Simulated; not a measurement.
## Simulated STM of Pt(110)-(1x2)-Br, longbridge site

What would an STM show on Pt(110)-(1x2)-Br, longbridge site at several biases?

Main program and level: unnamed code; plane-wave DFT, PBEsol, built-in PAW, in the first sound run; inputs show where later runs differ.

This is a report of a sequence of runs, with most program output left out.

## (1) Starting point

The cell holds 11 atoms: 10 Pt and 1 Br. Its edges and angles: a = 7.840 Å, b = 2.772 Å, c = 24.268 Å, α = 90.0°, β = 90.0°, γ = 90.0°. Vacuum lies along c.

## (2) Relaxation

The structure is relaxed first, because levels and dipoles at a surface follow the positions of the outer atoms.

The input, input.yaml:

```yaml
crystal:
  lattice:
    - [7.84, 0.0, 0.0]
    - [0.0, 2.7718585823, 0.0]
    - [0.0, 0.0, 24.2682878357]
  atoms:
    - { symbol: Pt, position: [0.0, 0.0, 0.3502513262] }
    - { symbol: Pt, position: [0.5, 0.0, 0.3502513262] }
    - { symbol: Pt, position: [0.25, 0.5, 0.4073599818] }
    - { symbol: Pt, position: [0.75, 0.5, 0.4073599818] }
    - { symbol: Pt, position: [0.0, 0.0, 0.4644686374] }
    - { symbol: Pt, position: [0.5, 0.0, 0.4644686374] }
    - { symbol: Pt, position: [0.25, 0.5, 0.5215772929] }
    - { symbol: Pt, position: [0.75, 0.5, 0.5215772929] }
    - { symbol: Pt, position: [0.0, 0.0, 0.5786859485] }
    - { symbol: Pt, position: [0.5, 0.0, 0.5786859485] }
    - { symbol: Br, position: [0.25, 0.0, 0.6497486738] }
kpoints:
  mp_grid: { grid: [4, 10, 1] }
hamiltonian:
  xc: pbesol
scf:
  occupations: { method: fermi_dirac, width: 0.1 }
  convergence: { dr2_threshold: 1.0e-08 }
efield:
  axis: 3
  dipole_correction: true
  ramp_position: 0.97
  ramp_width: 0.06
relax:
  f_tol: 0.015
  max_steps: 90
  constraints: [{ sites: [0, 1, 2, 3] }]
output:
  write_potential: true
  write_density: true
  volumetric_format: npy
```

On the command line:

```bash
> dft run input.yaml --threads 4 --pin off --max-ram 6144MiB --backend cpu --events-out ev --progress --plain --runs-dir out
```

The job ended after 1.9 min (4 threads of Intel Xeon Platinum 8488C (Sapphire Rapids), shared host; peak memory 1.8 GiB; 7.5 min of CPU time).

This run has no spin polarisation although its electron count is odd.

The steps of the relaxation:

| step | energy less that of the first step (eV) | largest force component (eV/Å) |
| --- | --- | --- |
| 1 | 0.0000 | 1.2472 |
| 2 | -0.1799 | 0.2614 |
| 3 | -0.2003 | 0.0704 |
| 4 | -0.2016 | 0.0349 |
| 5 | -0.2017 | 0.0259 |
| 6 | -0.2018 | 0.0026 |

The run keeps the 4 symmetry operations that it works with, so distortions that break them were not tested.

The atoms that moved most (Å):

| atom | dx | dy | dz | length |
| --- | --- | --- | --- | --- |
| Pt8 | 0.000 | 0.000 | 0.247 | 0.247 |
| Pt9 | 0.104 | 0.000 | -0.029 | 0.108 |
| Pt10 | -0.104 | 0.000 | -0.029 | 0.108 |
| Pt7 | 0.000 | 0.000 | -0.084 | 0.084 |
| Pt5 | -0.062 | 0.000 | 0.001 | 0.062 |
| Pt6 | 0.062 | 0.000 | 0.001 | 0.062 |
| Br11 | 0.000 | 0.000 | -0.052 | 0.052 |

This step gave:

```yaml
energy_at_zero_smearing: -126569.4714 eV
work_function_upper_face: 4.758 eV
work_function_lower_face: 5.360 eV
dipole_along_the_normal: 0.07226 e·Å
step_between_the_vacuum_levels: -0.6017 eV
```

The relaxation took 6 steps and lowered the energy by 0.20 eV; the largest force on the free atoms ends at 0.0026 eV/Å.

The work function of the upper face is 4.76 eV.

## (3) Band densities for the images

This step: plane-wave DFT, PBEsol, built-in PAW; Tersoff-Hamann images.

In the Tersoff-Hamann model the current follows the density of the states between the Fermi level and the bias, at the tip's place. That density is a faint tail, so the mesh is dense, empty bands are added and converged tightly, and narrow windows give the spectrum.

The input, input.yaml:

```yaml
crystal:
  lattice:
    - [7.84, 0.0, 0.0]
    - [0.0, 2.7718585823, 0.0]
    - [0.0, 0.0, 24.2682878357]
  atoms:
    - { symbol: Pt, position: [0.0, 0.0, 0.3502513262] }
    - { symbol: Pt, position: [0.5, 0.0, 0.3502513262] }
    - { symbol: Pt, position: [0.25, 0.5, 0.4073599818] }
    - { symbol: Pt, position: [0.75, 0.5, 0.4073599818] }
    - { symbol: Pt, position: [-0.0078996637, 0.0, 0.4645045278] }
    - { symbol: Pt, position: [0.5078996637, 0.0, 0.4645045278] }
    - { symbol: Pt, position: [0.25, 0.5, 0.5181076161] }
    - { symbol: Pt, position: [0.75, 0.5, 0.53177433] }
    - { symbol: Pt, position: [0.013229656, 0.0, 0.5774976632] }
    - { symbol: Pt, position: [0.486770344, 0.0, 0.5774976632] }
    - { symbol: Br, position: [0.25, 0.0, 0.6476074857] }
kpoints:
  mp_grid: { grid: [8, 22, 1] }
hamiltonian:
  xc: pbesol
scf:
  occupations: { method: fermi_dirac, width: 0.05 }
  convergence: { dr2_threshold: 1.0e-09 }
  n_extra_bands: 23
efield:
  axis: 3
  dipole_correction: true
  ramp_position: 0.97
  ramp_width: 0.06
output:
  band_densities:
    - { e_range: [-0.05, 0] }
    - { e_range: [-0.4, 0] }
    - { e_range: [-1.2, 0] }
    - { e_range: [0, 0.05] }
    - { e_range: [0, 0.4] }
    - { e_range: [0, 1.2] }
    - { e_range: [-2.0, -1.8] }
    - { e_range: [-1.8, -1.6] }
    - { e_range: [-1.6, -1.4] }
    - { e_range: [-1.4, -1.2] }
    - { e_range: [-1.2, -1.0] }
    - { e_range: [-1.0, -0.8] }
    - { e_range: [-0.8, -0.6] }
    - { e_range: [-0.6, -0.4] }
    - { e_range: [-0.4, -0.2] }
    - { e_range: [-0.2, 0.0] }
    - { e_range: [0.0, 0.2] }
    - { e_range: [0.2, 0.4] }
    - { e_range: [0.4, 0.6] }
    - { e_range: [0.6, 0.8] }
    - { e_range: [0.8, 1.0] }
    - { e_range: [1.0, 1.2] }
    - { e_range: [1.2, 1.4] }
    - { e_range: [1.4, 1.6] }
    - { e_range: [1.6, 1.8] }
    - { e_range: [1.8, 2.0] }
  band_residual_tolerance: 0.0001
  dos: { projected: true, e_range: [-5, 4] }
  write_potential: true
  write_density: true
  volumetric_format: npy
```

The job ended after 1.9 min (4 threads; peak memory 4 GiB).

This step gave:

```yaml
energy_at_zero_smearing: -126569.4787 eV
work_function_upper_face: 4.760 eV
work_function_lower_face: 5.369 eV
dipole_along_the_normal: 0.07316 e·Å
decay_constant_at_minus_0p05_v: 1.246 Å⁻¹
decay_constant_at_minus_0p4_v: 1.286 Å⁻¹
decay_constant_at_minus_1p2_v: 1.306 Å⁻¹
decay_constant_at_plus_0p05_v: 1.291 Å⁻¹
decay_constant_at_plus_0p4_v: 1.217 Å⁻¹
decay_constant_at_plus_1p2_v: 1.128 Å⁻¹
step_between_the_vacuum_levels: -0.6092 eV
```

Tip height over the top atom over a1 and a2. Constant current at the density 1.498e-06 e/Å^3, sample bias +0.05 V.

Values in Å, 12 rows by 16 columns, each cell a mean:
```
3.00 3.18 3.30 3.37 3.38 3.35 3.26 3.11 2.89 2.58 2.23 1.97 1.89 2.07 2.37 2.70
2.98 3.16 3.28 3.34 3.35 3.32 3.24 3.09 2.87 2.57 2.22 1.96 1.88 2.06 2.36 2.68
2.95 3.13 3.24 3.29 3.30 3.28 3.20 3.06 2.85 2.55 2.20 1.95 1.86 2.04 2.35 2.66
2.92 3.08 3.18 3.22 3.23 3.21 3.15 3.02 2.81 2.52 2.19 1.93 1.84 2.03 2.33 2.64
2.89 3.04 3.13 3.16 3.17 3.15 3.10 2.98 2.79 2.51 2.17 1.91 1.83 2.01 2.31 2.62
2.87 3.02 3.10 3.13 3.13 3.12 3.08 2.97 2.78 2.50 2.16 1.91 1.82 2.01 2.30 2.61
2.88 3.03 3.11 3.14 3.15 3.14 3.09 2.97 2.78 2.50 2.17 1.91 1.83 2.01 2.31 2.61
2.90 3.06 3.16 3.20 3.21 3.19 3.13 3.00 2.81 2.52 2.18 1.92 1.84 2.02 2.32 2.63
2.94 3.11 3.21 3.26 3.27 3.25 3.18 3.04 2.83 2.54 2.20 1.94 1.86 2.04 2.34 2.65
2.97 3.15 3.26 3.32 3.33 3.31 3.23 3.08 2.86 2.56 2.21 1.96 1.87 2.05 2.36 2.68
2.99 3.17 3.29 3.36 3.37 3.34 3.25 3.10 2.88 2.57 2.23 1.97 1.89 2.07 2.37 2.69
3.00 3.19 3.31 3.37 3.39 3.35 3.27 3.11 2.89 2.58 2.23 1.98 1.89 2.07 2.37 2.70
```
Columns: a1 from 0 to 0.963; rows upwards: a2 from 0 to 0.95.

Tip height over the top atom over a1 and a2. Constant current at the density 8.599e-09 e/Å^3, sample bias +0.05 V.

Ten even steps from '0' (4.51 Å) to '9' (5.22 Å):
```
778999999998876542100012346
778999999998876542100012346
678999999998876542100012345
678899999998876542100012345
678899999998876542100002345
678899999988776542100002345
678889999988776532100002345
678888999888776532100002345
678888998888776532100002345
677888888888776532100002345
678888998888776532100002345
678888999888776532100002345
678889999988776532100002345
678899999988776542100002345
678899999998876542100002345
678899999998876542100012345
678999999998876542100012345
778999999998876542100012346
778999999998876542100012346
778999999998876542100012346
```
Columns: a1 from 0 to 0.963; rows upwards: a2 from 0 to 0.95.

Tip height over the top atom over a1 and a2. Constant current at the density 1.312e-05 e/Å^3, sample bias -0.4 V.

Ten even steps from '_' (2.04 Å) to '@' (3.46 Å):
```
==**##%%@@@@@@@@@@@@%%##**++--::..______________....--
==**##%%@@@@@@@@@@@@%%##**++--::..______________....--
==++##%%@@@@@@@@@@@@%%##**++--::..______________....::
==++##%%%%@@@@@@@@@@%%##**++--::..______________....::
==++**%%%%@@@@@@@@@@%%##**==--::..______________....::
--++**##%%@@@@@@@@%%%%##**==--....________________..::
--++**##%%@@@@@@@@%%%%##**==--....________________..::
--++**##%%%%@@@@@@%%####++==::....________________..::
--++**##%%%%@@@@%%%%##**++==::....________________..::
--++**##%%%%@@@@%%%%##**++==::....________________..::
--++**##%%%%@@@@%%%%##**++==::....________________..::
--++**##%%%%@@@@@@%%####++==::....________________..::
--++**##%%@@@@@@@@%%%%##**==--....________________..::
--++**##%%@@@@@@@@%%%%##**==--....________________..::
==++**%%%%@@@@@@@@@@%%##**==--::..______________....::
==++##%%%%@@@@@@@@@@%%##**++--::..______________....::
==++##%%@@@@@@@@@@@@%%##**++--::..______________....::
==**##%%@@@@@@@@@@@@%%##**++--::..______________....--
==**##%%@@@@@@@@@@@@%%##**++--::..______________....--
==**##%%@@@@@@@@@@@@%%##**++--::..______________....--
```
Columns: a1 from 0 to 0.963; rows upwards: a2 from 0 to 0.95.

Tip height over the top atom over a1 and a2. Constant current at the density 1.397e-07 e/Å^3, sample bias -1.2 V.

Values in Å, 12 rows by 16 columns, each cell a mean:
```
4.96 5.11 5.22 5.29 5.30 5.27 5.18 5.05 4.89 4.70 4.51 4.40 4.37 4.44 4.58 4.76
4.96 5.11 5.21 5.28 5.29 5.26 5.18 5.05 4.88 4.69 4.51 4.40 4.36 4.44 4.58 4.76
4.95 5.10 5.21 5.27 5.29 5.25 5.17 5.04 4.88 4.69 4.51 4.39 4.36 4.43 4.58 4.76
4.95 5.09 5.20 5.27 5.28 5.25 5.16 5.03 4.87 4.68 4.50 4.39 4.36 4.43 4.57 4.75
4.94 5.09 5.20 5.26 5.27 5.24 5.16 5.03 4.87 4.68 4.50 4.39 4.36 4.43 4.57 4.74
4.94 5.08 5.19 5.26 5.27 5.24 5.16 5.02 4.86 4.67 4.50 4.39 4.36 4.43 4.57 4.74
4.94 5.09 5.19 5.26 5.27 5.24 5.16 5.03 4.86 4.67 4.50 4.39 4.36 4.43 4.57 4.74
4.94 5.09 5.20 5.27 5.28 5.25 5.16 5.03 4.87 4.68 4.50 4.39 4.36 4.43 4.57 4.75
4.95 5.10 5.20 5.27 5.28 5.25 5.17 5.04 4.87 4.68 4.50 4.39 4.36 4.43 4.57 4.75
4.96 5.10 5.21 5.28 5.29 5.26 5.17 5.04 4.88 4.69 4.51 4.40 4.36 4.44 4.58 4.76
4.96 5.11 5.22 5.28 5.30 5.26 5.18 5.05 4.89 4.69 4.51 4.40 4.37 4.44 4.58 4.76
4.96 5.11 5.22 5.29 5.30 5.27 5.18 5.05 4.89 4.70 4.51 4.40 4.37 4.44 4.59 4.77
```
Columns: a1 from 0 to 0.963; rows upwards: a2 from 0 to 0.95.

Density over a1 and a2. Constant height 5 Å over the top atom, sample bias +0.4 V.

Ten even steps from '0' (0.31 × 1e-7 e/Å³) to '9' (2.18 × 1e-7 e/Å³):
```
356789999986543210000000112
356789999886543210000000112
356789999876543210000000112
356789999876543210000000112
346788999876543210000000112
346788998876543210000000112
345678898876543210000000112
345678888876543210000000112
345678888876543210000000112
345678888876543210000000112
345678888876543210000000112
345678888876543210000000112
345678898876543210000000112
346788998876543210000000112
346788999876543210000000112
356789999876543210000000112
356789999876543210000000112
356789999886543210000000112
356789999986543210000000112
356789999986543210000000112
```
Columns: a1 from 0 to 0.963; rows upwards: a2 from 0 to 0.95.

Table of local density of states 4 A over the top atom by energy, zero at the Fermi level; values in e/(Å³ eV):

| energy (eV) | mean over the cell | over Br (atom 11) | over Pt (atom 9) |
| --- | --- | --- | --- |
| -1.90 | 6.0e-7 | 1.9e-6 | 3.9e-7 |
| -1.70 | 5.6e-7 | 1.9e-6 | 2.9e-7 |
| -1.50 | 5.3e-7 | 1.4e-6 | 3.4e-7 |
| -1.30 | 7.4e-7 | 2.1e-6 | 4.2e-7 |
| -1.10 | 8.4e-7 | 2.1e-6 | 6.1e-7 |
| -0.90 | 1.4e-6 | 3.3e-6 | 1.1e-6 |
| -0.70 | 1.0e-6 | 2.5e-6 | 9.2e-7 |
| -0.50 | 1.2e-6 | 2.9e-6 | 1.1e-6 |
| -0.30 | 2.7e-6 | 8.3e-6 | 1.7e-6 |
| -0.10 | 2.3e-6 | 6.2e-6 | 1.6e-6 |
| -0.03 | 1.9e-6 | 4.5e-6 | 1.6e-6 |
| 0.03 | 2.2e-6 | 5.1e-6 | 2.2e-6 |
| 0.10 | 2.8e-6 | 6.1e-6 | 2.8e-6 |
| 0.30 | 3.3e-6 | 8.2e-6 | 2.9e-6 |
| 0.50 | 5.3e-6 | 1.4e-5 | 4.5e-6 |
| 0.70 | 7.8e-6 | 1.9e-5 | 6.4e-6 |
| 0.90 | 7.3e-6 | 1.8e-5 | 5.8e-6 |
| 1.10 | 6.7e-6 | 1.6e-5 | 5.3e-6 |
| 1.30 | 1.0e-5 | 2.7e-5 | 7.3e-6 |
| 1.50 | 4.3e-6 | 1.0e-5 | 3.3e-6 |
| 1.70 | 6.8e-6 | 1.8e-5 | 5.1e-6 |
| 1.90 | 4.2e-6 | 9.4e-6 | 3.5e-6 |

States from -0.4 to 0 eV. Table of planar mean of the window's density by height over the top atom:

| height over the top atom (Å) | planar mean of the window's density (e/Å³) |
| --- | --- |
| 1.50 | 6.1e-4 |
| 1.75 | 3.2e-4 |
| 2.00 | 1.7e-4 |
| 2.25 | 9.0e-5 |
| 2.50 | 4.7e-5 |
| 2.75 | 2.5e-5 |
| 3.00 | 1.3e-5 |
| 3.25 | 6.9e-6 |
| 3.50 | 3.6e-6 |
| 3.75 | 1.9e-6 |
| 4.00 | 1.0e-6 |
| 4.25 | 5.3e-7 |
| 4.50 | 2.8e-7 |
| 4.75 | 1.5e-7 |
| 5.00 | 7.7e-8 |
| 5.25 | 4.1e-8 |
| 5.50 | 2.2e-8 |
| 5.75 | 1.1e-8 |
| 6.00 | 6.1e-9 |
| 6.25 | 3.2e-9 |
| 6.50 | 1.7e-9 |
| 6.75 | 9.2e-10 |
| 7.00 | 4.9e-10 |

Projected DOS per atom over height of the atomic layer and energy from the Fermi level. Layers: Pt2 Pt2 Pt2 Pt2 Pt2 Br from below.

Ten even steps from '_' (0.05 states/eV) to '@' (2.64 states/eV), each cell a mean:
```
____________
____________
____________
____________
____________
____________
____________
..______..::
........::::
##****++==..
@@**++**++..
%%**--****..
##==--++==..
%%==++++**..
%%======**..
**--==--**..
**====++**..
%%##%%**##..
++++++**++::
==##++##**--
==##==++++::
::====----::
```
Columns: height of the atomic layer (Å) from 8.5 to 15.7 (not evenly spaced); rows upwards: energy from the Fermi level (eV) from -4.97 to 3.92.

Band density in the ca plane at fractional y = 0.000, with atoms of Pt and Br within 0.2 Å of it.

Ten steps, logarithmic in the rise over the least value, from '0' (0.00 × 1e-2 Å⁻³) to '9' (3.15 × 1e-2 Å⁻³), each cell a mean:
```
35799875237997751367897531000000000000000000
35788863126886520255676431000000000000000000
24566531112554210122454321000000000000000000
12344311221121111111232210000000000000000000
12222112332100011111111110000000000000000000
12222112332100011111111110000000000000000000
12344311221121111111232210000000000000000000
24566531113554210123454321000000000000000000
35788863126886530256676531000000000000000000
35799875237997751367897531000000000000000000
24678996237789862478876431000000000000000000
23578996224578851489876321100000000000000000
12456764112356531267653111110000000000000000
01234321121222211123321222321000000000000000
00111112222111122211113422432100000000000000
00011012322100123321013410442100000000000000
00111112222111122211113422332100000000000000
01234421121223211123321222321000000000000000
12456764112456531267663111110000000000000000
23578996224578851489876321100000000000000000
24678996237789862478876431000000000000000000
```
Columns run along c (16.0 Å, from fractional 0.28 to 0.94 of the cell), rows up along a (7.8 Å). Atoms in or near the plane, at fractional coordinates: Pt at (0.35, 0.00), Pt at (0.35, 0.50), Pt at (0.46, 0.99), Pt at (0.46, 0.51), Pt at (0.58, 0.01), Pt at (0.58, 0.49), Br at (0.65, 0.25).

Band density in the ca plane at fractional y = 0.000, with atoms of Pt and Br within 0.2 Å of it.

Ten steps, logarithmic in the rise over the least value, from '0' (0.00 Å⁻³) to '9' (0.39 Å⁻³), each cell a mean:
```
35799986347988862478887531100000000000000000
24678874125787531256775421000000000000000000
23456541012465311123443211000000000000000000
12233211111122111111122110000000000000000000
11121112221111112221111100000000000000000000
11121112221111112221111100000000000000000000
12233211111222111111122110000000000000000000
23456642012465311123443211000000000000000000
24678874125787631256775421000000000000000000
35799986347988862478887531100000000000000000
35799997347989962488887531100000000000000000
24678986325788751479886421100000000000000000
13467753112466421257763222111000000000000000
11234421111222211123431223321100000000000000
01122111221111112211113422432100000000000000
01111112222101112211013410442100000000000000
01122111221111112211113422432100000000000000
12244421111232211124431223321100000000000000
13467753112466421257763222111000000000000000
24678986325788751479886421100000000000000000
35799997347989962488887531100000000000000000
```
Columns run along c (16.0 Å, from fractional 0.28 to 0.94 of the cell), rows up along a (7.8 Å). Atoms in or near the plane, at fractional coordinates: Pt at (0.35, 0.00), Pt at (0.35, 0.50), Pt at (0.46, 0.99), Pt at (0.46, 0.51), Pt at (0.58, 0.01), Pt at (0.58, 0.49), Br at (0.65, 0.25).

[end of part 1 of 2]

[Logs are printed without paths, hosts, clocks, repeated set-up lines and the standing remarks that a program may print on its own settings, such as how far it seeks lower states.]

[Hosts, paths, dates, database ids (printed as entryN), source tags and the programs' standing remarks are cut or masked in the printed files.]
